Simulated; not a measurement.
# Quasiparticle gap of SnS (rocksalt (001) film, 3 layers), part 2 of 2

How far does one-shot GW move the PBEsol gap of SnS (rocksalt (001) film, 3 layers)?

PBEsol, then G0W0 on it, plane waves, PAW. Known limits of the many-body steps: finite bands, screening cutoff and k mesh; no spin-orbit coupling in G0W0; screening cutoff under 40 eV in some runs.

So far. Step 2 (The PBEsol band structure): Over mesh and path the gap is 0.273 eV, from k = (0.450, 0.000, 0.000) to k = (0.500, 0.000, 0.000). The least direct gap found is 0.289 eV, at k = (0.500, 0.000, 0.000). The program's warnings for this run: xc potential rough in thin density. Step 3 (One-shot GW): Over 3 of 6 irreducible mesh points the G0W0 gap is 0.257 eV, direct, at k = (0.000, -0.500, 0.000). The PBEsol gap of this run on the mesh is 0.282 eV.

In doubt: masses and optical values from hybrid runs of this build are listed as unsure (in some of the runs), which bears on the screening that GW takes from such a start.

**4. Spin-orbit coupling**

This run has two-component orbitals with spin-orbit coupling.

This step: DFT, PBEsol with spin-orbit coupling, plane waves, PAW; PAW set soft_1.

Contents of input.yaml:

```yaml
crystal:
  lattice:
    - [4.1012193309, 0.0, 0.0]
    - [0.0, 4.1012193309, 0.0]
    - [0.0, 0.0, 34.2]
  atoms:
    - { symbol: Sn, position: [0.0, 0.0, 0.4192898877] }
    - { symbol: S, position: [0.5, 0.5, 0.4193366092] }
    - { symbol: Sn, position: [0.5, 0.5, 0.5] }
    - { symbol: S, position: [0.0, 0.0, 0.5] }
    - { symbol: Sn, position: [0.0, 0.0, 0.5807101123] }
    - { symbol: S, position: [0.5, 0.5, 0.5806633908] }
  periodic: [true, true, false]
kpoints:
  mp_grid: { grid: [6, 6, 1] }
  band_path:
    path:
      - [0.0, 0.0, 0.0]
      - [0.5, 0.0, 0.0]
      - [0.5, 0.5, 0.0]
      - [0.0, 0.5, 0.0]
      - [0.45, 0.0, 0.0]
    npoints: 1
hamiltonian:
  xc: pbesol
  pseudopotentials: { kind: paw_fr, paw: { folder: soft_1 }, xc_functional: pbe }
scf:
  occupations: { method: fermi_dirac, width: 0.02 }
  n_extra_bands: 12
magnetization:
  noncollinear: true
  spin_orbit: true
output:
  eigenvalues: true
```

On the command line:

```
$ dft run input.yaml --threads 8 --pin off --max-ram 17510MiB --backend cpu --events-out ev --progress --plain --runs-dir out
```

Numbers of over 12 decimals in the logs are rounded to 6 here.

Log:

```text
[...]
non-collinear run that drives no moment, with spin-orbit: no starting moment large enough to seed its density (crystal.atoms[].spin), no starting occupations that ask for one, no magnetisation constraint and no magnetic field, so the semilocal B_xc is pinned to zero
Crystal: 6 atoms, lattice volume = 575.244 Å³
Basis set: ecut = 420 eV, 11283 PW (Γ)
Bands: 72, of which v1, the nominal top of the filled ones, is band 60 counted from 1 (59 counted from 0)
Symmetry: 16 space group operations + 16 with time reversal
[...]
k-points: 10 of 36
Projection manifold: j_resolved (fully-relativistic pseudo-atomic orbitals)
[...]
SCF iter   1: F=—  HF=-20513.602017 eV  |F-HF|=—  |Δ(HF+E_count)|=         —  Δρ=1.64e-2  dr2=3.83e0  dr2_m=0.00e0 (ungated)  ethr=3.10e-3  |M|=0.00e0 ∫|m|=0.00e0 μB  |m|>n=0.0e0 m-floor=0.0e0 τ_xc=0.0e0  β_m=0.30  ⟨swp⟩=14.7  Hψ=2633  notcnv=0  defer=2
[...]
spin=Noncollinear: Resta preconditioning applied to the charge; magnetization (m_x, m_y, m_z) channels mix plain (no charge-response kernel on spin).
SCF iter   2: F=—  HF=-20512.621372 eV  |F-HF|=—  |Δ(HF+E_count)|=   9.81e-1  Δρ=7.05e-3  dr2=5.27e-1  dr2_m=0.00e0 (ungated)  ethr=3.10e-3  |M|=0.00e0 ∫|m|=0.00e0 μB  |m|>n=0.0e0 m-floor=0.0e0 τ_xc=0.0e0  β_m=0.38  ⟨swp⟩=3.1  Hψ=594  notcnv=0  defer=56
[...]
SCF iter  10: F=-20512.512027 eV  HF=-20512.512027 eV  |F-HF|=3.04e-9  |Δ(HF+E_count)|=   1.70e-7  Δρ=1.55e-6  dr2=1.93e-8  dr2_m=0.00e0 (ungated)  ethr=1.67e-10  |M|=0.00e0 ∫|m|=0.00e0 μB  |m|>n=0.0e0 m-floor=0.0e0 τ_xc=0.0e0  ⟨swp⟩=18.8  Hψ=2093  notcnv=0
SCF 1 converged in 10 iterations: F = -20512.512027 eV  dr2 = 1.93e-8
[...]
SCF converged after 10 iterations
Magnetization: |M| = 0.0000 μB,  M = (+0.0000, +0.0000, +0.0000) μB
Absolute magnetization: 0.0000 μB (∫|m|)
  site 0: m = (+0.0000, +0.0000, +0.0000) μB, |m| = 0.0000 μB  (R = 1.14 Å)
  site 1: m = (+0.0000, +0.0000, +0.0000) μB, |m| = 0.0000 μB  (R = 1.14 Å)
  site 2: m = (+0.0000, +0.0000, +0.0000) μB, |m| = 0.0000 μB  (R = 1.14 Å)
  site 3: m = (+0.0000, +0.0000, +0.0000) μB, |m| = 0.0000 μB  (R = 1.14 Å)
  site 4: m = (+0.0000, +0.0000, +0.0000) μB, |m| = 0.0000 μB  (R = 1.14 Å)
  site 5: m = (+0.0000, +0.0000, +0.0000) μB, |m| = 0.0000 μB  (R = 1.14 Å)
Free energy (F): -20512.512027 eV
[...]
Internal energy: -20512.511726 eV  (E = F + TS)
E sigma→0 (E₀):  -20512.511877 eV
Entropy (-TS):   -0.000301 eV (-0.050 meV/atom)
Fermi energy:    -4.019849 eV
[...]
--- Band table (eV; the first three rows and the last of 10) ---
  k-point 0: bands = [... 56 lower, -6.2201, -6.2201, -5.9535, -5.9535, -2.2333, -2.2333, -2.1268, -2.1268, ... 8 higher]
  k-point 1: bands = [... 56 lower, -5.9140, -5.9140, -5.7212, -5.7212, -2.6019, -2.6019, -2.0597, -2.0597, ... 8 higher]
  k-point 2: bands = [... 56 lower, -5.2770, -5.2770, -4.6041, -4.6041, -3.5237, -3.5237, -2.6329, -2.6329, ... 8 higher]
  k-point 9: bands = [... 56 lower, -7.1397, -7.1397, -5.2015, -5.2015, -2.6824, -2.6824, -0.6567, -0.6567, ... 8 higher]
  ° read free of the cell's end (the report's vacuum.weakly_bound_levels)
```

It took 26 s on 8 threads of Arm Neoverse V1, shared host; peak memory 4 GiB.

Numbers from this step:

* gap: 0.1744 eV
* valence top at: X
* conduction bottom at: X
* least direct gap: 0.1744 eV
* cell height: 34.2 Å
* thickness between outer atoms: 5.521 Å
* ionisation potential (top face): 4.107 eV
* electron affinity (top face): 3.933 eV

Over mesh and listed points the gap is 0.174 eV, direct, at k = (0.500, 0.000, 0.000). PBEsol+SOC against PBEsol: 0.174 − 0.273 = −0.099 eV. Mesh, set of files and cutoff are the same, but the valence top lies at another k point, so this need not be the shift of one pair of states. The spin-orbit run sees mesh and listed points alone, so its gap is an upper bound: the coupling can move an edge off these points, and the change over the zone, its sign included where it is small, is not known.

**5. Side by side**

Each gap is the least one over the points named; times are wall times on shared hosts, not benchmarks. A G0W0 time includes the run's own self-consistent start. Runs with listed points see these and the mesh alone, so an edge that moves elsewhere is missed. Rows marked * are further runs, not shown as steps, whose inputs differ from the G0W0 step on the same start in the columns given; solver thresholds can differ too. Symmetry makes (0.500, 0.000, 0.000) and (0.000, -0.500, 0.000) one point.

```tsv
level	mesh	files, cutoff	bands summed, screening	points	gap (eV)	valence top	conduction bottom	least direct gap (eV)	time
PBEsol	6×6×1	soft_1 PAW, 420 eV	-	mesh and path	0.273	(0.450, 0.000, 0.000)	(0.500, 0.000, 0.000)	0.289	6 s
PBEsol+SOC	6×6×1	soft_1 PAW, 420 eV	-	mesh and listed points	0.174	(0.500, 0.000, 0.000)	(0.500, 0.000, 0.000)	0.174	26 s
G0W0@PBEsol*	4×4×1	soft_1 PAW, 420 eV	223, 28 eV	3 of 6 irreducible mesh points	0.101	(0.000, -0.500, 0.000)	(0.000, -0.500, 0.000)	0.101	25 s
G0W0@PBEsol	4×4×1	soft_1 PAW, 420 eV	491, 50 eV	3 of 6 irreducible mesh points	0.257	(0.000, -0.500, 0.000)	(0.000, -0.500, 0.000)	0.257	79 s
```

**6. Results**

| Item | Value |
| --- | --- |
| PBEsol gap over mesh and path | 0.273 eV, from k = (0.450, 0.000, 0.000) to k = (0.500, 0.000, 0.000) |
| G0W0@PBEsol gap over 3 of 6 irreducible mesh points | 0.257 eV, direct, at k = (0.000, -0.500, 0.000) |
| PBEsol+SOC gap over mesh and listed points | 0.174 eV |
| GW settings | 4×4×1 mesh, 461 empty bands, screening to 50 eV, PAW set soft_1 files |
| known limits | finite bands, screening cutoff and k mesh; no spin-orbit coupling in G0W0; screening cutoff under 40 eV in some runs |

**Reading.** Over 3 of 6 irreducible mesh points the G0W0 gap is 0.257 eV, direct, at k = (0.000, -0.500, 0.000). The PBEsol gap of this run on the mesh is 0.282 eV. The two states that bound the G0W0 gap lie that far apart at the start, so the correction of the gap is 0.257 − 0.282 = −0.025 eV. The valence state moves by −3.844 − (−4.096) = +0.252 eV and the conduction state by −3.587 − (−3.813) = +0.226 eV, on the run's own scale; with 223 bands the edge states move by +0.553 and +0.372 eV, so the split between the edges depends on the bands and cutoff. Over mesh and path, PBEsol puts the valence top at k = (0.450, 0.000, 0.000), where no G0W0 correction was computed. The G0W0 gap over the whole zone is therefore not known from this run; at its settings it can only be equal to or under the 0.257 eV found, and no correction is carried over from another point. For the start itself the gap is 0.273 eV over mesh and path and 0.282 eV on the mesh of the G0W0 run, in runs that differ in mesh (6×6×1 and 4×4×1) and occupations. From 223 bands and 28 eV to 491 bands and 50 eV the gap moves by 0.257 − 0.101 = +0.156 eV; bands and screening cutoff rise together, so their parts are not told apart. Two runs can't test a law of convergence, so the limit is not known. G0W0 on other starts in this series, not shown as steps and not all at these settings: 0.438 eV on HSE06 (4×4×1, soft_1 PAW, 244 bands, 30 eV). PBEsol+SOC against PBEsol: 0.174 − 0.273 = −0.099 eV. Mesh, set of files and cutoff are the same, but the valence top lies at another k point, so this need not be the shift of one pair of states. The spin-orbit run sees mesh and listed points alone, so its gap is an upper bound: the coupling can move an edge off these points, and the change over the zone, its sign included where it is small, is not known. What spin-orbit coupling does to the G0W0 levels was not computed, so no sum with the G0W0 gap is formed. The G0W0 runs are scalar-relativistic. No pair of G0W0 runs that differ in the mesh alone is shown (4×4×1 is a supercell whose nearest images lie 16 Å apart), so the error from the mesh is not known here. G0W0 is shown with one set of atomic data (soft_1 PAW), so the error from the files is not known here. A screening cutoff under 40 eV is crude: G0W0@PBEsol with 223 bands at 28 eV.

[Paths, hosts, dates, memory and timing lines, banners, echoed tables and standing remarks are left out of the program output.]

[Logs are printed without paths, hosts, clocks, repeated set-up lines and the standing remarks that a program may print on its own settings, such as how far it seeks lower states.]

[Runs of the session that timed out or met a known fault of the program may be left out.]

[Cells called generated may have been cut or substituted from an entry of the Crystallography Open Database or the Materials Project.]

[Hosts, paths, dates, database ids (printed as entryN), source tags and the programs' standing remarks are cut or masked in the printed files.]
